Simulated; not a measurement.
## Doping BaHg (Pm-3m) with electrons and holes

Aim: follow the density of states, λ and the resistivity of BaHg (Pm-3m) as electrons are added or removed on a uniform background.

Main program and level: unnamed code; DFT PBEsol, scalar-relativistic, plane waves, PAW; PAW set soft_1.

## Step 1: Starting point

It takes space group Pm-3m (No. 221, cubic). The conventional cell has a = 4.179 Å, b = 4.179 Å, c = 4.179 Å, α = 90.00°, β = 90.00°, γ = 90.00°. Nearest to Ba lie 8 Hg at 3.62 Å. Hg has 8 Ba at 3.62 Å nearest. Farther neighbours are not listed.

## Step 2: Relaxing cell and atoms

Lattice constant and positions set the bands and the force constants, so the cell is relaxed first.

File input.yaml:

```yaml
crystal:
  lattice:
    - [4.17876004, 0.0, 0.0]
    - [0.0, 4.17876004, 0.0]
    - [0.0, 0.0, 4.17876004]
  atoms:
    - { symbol: Ba, position: [0.0, 0.0, 0.0] }
    - { symbol: Hg, position: [0.5, 0.5, 0.5] }
kpoints:
  mp_grid: { grid: [8, 8, 8] }
hamiltonian:
  xc: pbesol
  pseudopotentials: { kind: paw, paw: { folder: soft_1 }, xc_functional: pbe }
scf:
  occupations: { method: gaussian, width: 0.1 }
output:
  forces: true
  stress: true
  eigenvalues: true
  write_density: true
  write_potential: true
  elf: true
  volumetric_format: npy
relax:
  adjacent_minimum: "off"
  f_tol: 0.005
  max_steps: 80
  cell: { stress_tol: 0.05 }
```

Command:

```bash
> dft run input.yaml --threads 4 --pin off --max-ram 12288MiB --backend cpu --events-out ev --progress --plain --runs-dir out
```

Numbers of over 12 decimals in the logs are rounded to 6 here.

The log of the run:

```text
[the first part of the log is left out]
  E_xc         = -405.525476
  E_vxc        = -377.314907  (∫ρ·V_xc dr)
  E_paw        = -14923.120374  (= ΣΔE_a)
  E_vpaw       = -500.727229  (= ΣTr[D̂ρ^β])
  E_aug_tail   = 0.000418  (compensation charges beyond the density's cutoff)
  E_ewald      = -3063.318651
  E_core_change = 0.480147  (= ΣΔE_core)
  E_smearing   = -0.008716  (= −TS)
  E_closure    = 0.000000  (closes the sum)
  Σ components = -19533.866221   (vs F -19533.866221, Δ=0.00e0)
--- Forces (eV/Å), atoms counted from 1 ---
  atom   1  Ba     0.00000000    -0.00000000     0.00000000
  atom   2  Hg    -0.00000000    -0.00000000    -0.00000000
  max |Σ_I F_I| component: 1.68e-29 eV/Å
--- Stress (GPa, compression-positive) ---
       -0.003300      -0.000000       0.000000
       -0.000000      -0.003300      -0.000000
        0.000000      -0.000000      -0.003300
  P = ⅓ Tr σ = -0.0033 GPa (-0.033 kbar)
--- Band table (eV; the first three rows and the last of 35) ---
  k-point 0: bands = ["-104.5763", "-52.8444", "-52.8444", "-52.8444", "-17.4384", "-2.4127", "-2.4127", "-2.4127", "3.5171", "3.5171", "3.7830", "3.7830", "3.7830", "4.5042", "11.6581", "11.6581", "14.6224", "14.6224", "14.6224"]
  k-point 1: bands = ["-104.5763", "-52.8444", "-52.8444", "-52.8444", "-17.4317", "-2.5250", "-2.4070", "-2.4070", "3.5257", "3.5655", "3.7841", "3.7841", "3.7861", "4.7175", "11.6034", "11.6722", "14.0143", "14.0286", "14.0286"]
  k-point 2: bands = ["-104.5763", "-52.8446", "-52.8444", "-52.8444", "-17.4156", "-2.7787", "-2.3933", "-2.3933", "3.5467", "3.6805", "3.7875", "3.7875", "3.7938", "5.2922", "10.7896", "11.7082", "13.2068", "13.2068", "14.1290"]
  k-point 34: bands = ["-104.5763", "-52.8448", "-52.8448", "-52.8448", "-17.3097", "-2.8803", "-2.8803", "-2.8803", "3.7890", "3.7890", "3.7890", "4.0015", "4.0015", "7.8360", "9.4777", "9.4777", "9.4777", "16.6199", "16.6199"]
--- Relaxed structure (4 steps of the walk, 4 accepted, 1 SCFs on fresh bases) ---
  F+E_penalty+E_count = -19533.86622134 eV   max|allowed force component| = 8.415e-30 eV/Å   (the final SCF, on the basis selected at the relaxed cell)
  cell:  # Å, volume = 68.3289 Å³
    - [4.088226, 0, 0]
    - [0, 4.088226, 0]
    - [0, 0, 4.088226]
  atoms:
    - { symbol: Ba, position: [0, 0, 0] }
    - { symbol: Hg, position: [0.5, 0.5, 0.5] }
```

Run time: 3.9 s. Hardware: 4 threads of Arm Neoverse V2, shared host; peak memory 0.4 GiB.

Relaxation path:

| step | energy less that of the first step (eV) | largest force component (eV/Å) | pressure (GPa) | volume (Å³) |
| --- | --- | --- | --- | --- |
| 1 | 0.0000 | 0.0000 | -1.56 | 72.97 |
| 2 | -0.0207 | 0.0000 | -0.66 | 70.07 |
| 3 | -0.0246 | 0.0000 | 0.09 | 68.09 |
| 4 | -0.0246 | 0.0000 | 0.00 | 68.33 |
| 5 | -0.0240 | 0.0000 | 0.00 | 68.33 |

The log counts 1 steps on a newly chosen plane-wave basis, not all of them marked here; energy and pressure can jump at such steps.

| conventional cell, symmetrised | before | after | change |
| --- | --- | --- | --- |
| a (Å) | 4.179 | 4.088 | -2.2 % |
| b (Å) | 4.179 | 4.088 | -2.2 % |
| c (Å) | 4.179 | 4.088 | -2.2 % |
| volume (Å³/atom) | 36.48 | 34.16 | -6.4 % |

The relaxed structure:

```cif
data_structure
_symmetry_space_group_name_H-M 'P 1'
_symmetry_Int_Tables_number 1
_cell_length_a 4.0882
_cell_length_b 4.0882
_cell_length_c 4.0882
_cell_angle_alpha 90.000
_cell_angle_beta 90.000
_cell_angle_gamma 90.000
_cell_volume 68.33
loop_
_atom_site_label
_atom_site_type_symbol
_atom_site_fract_x
_atom_site_fract_y
_atom_site_fract_z
_atom_site_occupancy
Ba1 Ba 0.00000 0.00000 0.00000 1
Hg2 Hg 0.50000 0.50000 0.50000 1
```

This step gave:

* pressure: -0.003300 GPa
* volume per atom: 34.16 Å³/atom
* metallic on mesh: yes
* gap on the k-mesh: 0 eV

ELF in the ac plane at fractional y = 0.000, with atoms of Ba within 0.2 Å of it. It is the smooth field of the valence electrons, not physical close to the nuclei.

Ten even steps from '0' (0.02) to '9' (0.86), each cell a mean:
```
02996100028971
57994100016997
99862001003799
88521111101368
32101122210012
00001222221000
00012222221100
00011222221000
21101122211011
65310112111246
99851011002699
89983100015899
03995100028972
00896200038950
```
Columns run along a (4.1 Å), rows up along c (4.1 Å). Atoms in or near the plane, at fractional coordinates: Ba at (0.00, 0.00).

Valence density in the ac plane at fractional y = 0.000, with atoms of Ba within 0.2 Å of it. It is the smooth field of the valence electrons, not physical close to the nuclei.

Ten even steps from '_' (0.0 e/Å³) to '@' (1.3 e/Å³), each cell a mean:
```
==##@@**::__________--##@@**
%%@@%%==..__________::**@@@@
%%##==::____________..::**##
----..________________..::--
____________________________
____________________________
____________________________
____________________________
____________________________
::....__________________..::
##**--..______________::==**
@@@@##--..__________..==%%@@
++%%@@**..__________--##@@##
--++@@##::__________--%%%%==
```
Columns run along a (4.1 Å), rows up along c (4.1 Å). Atoms in or near the plane, at fractional coordinates: Ba at (0.00, 0.00).

Electrostatic potential energy in the ac plane at fractional y = 0.000, with atoms of Ba within 0.2 Å of it. With pseudopotentials it is smooth inside the atoms' cores, unlike the true potential.

Ten even steps from '0' (-52 eV) to '9' (14 eV), each cell a mean:
```
00258999987410
01468999998631
45789999998764
77889999999887
88999999999998
99999999999999
99999999999999
99999999999999
99999999999999
88899999999988
55789999998865
23578999998742
00358999987510
00258999987400
```
Columns run along a (4.1 Å; values clipped at the 3rd and 97th percentile), rows up along c (4.1 Å). Atoms in or near the plane, at fractional coordinates: Ba at (0.00, 0.00).

The largest force is now zero by symmetry and the largest stress component 0.0033 GPa, small enough for phonons.

(Continued in part 2 of 5.)

[Logs are printed without paths, hosts, clocks, repeated set-up lines and the standing remarks that a program may print on its own settings, such as how far it seeks lower states.]

[Hosts, paths, dates, database ids (printed as entryN), source tags and the programs' standing remarks are cut or masked in the printed files.]
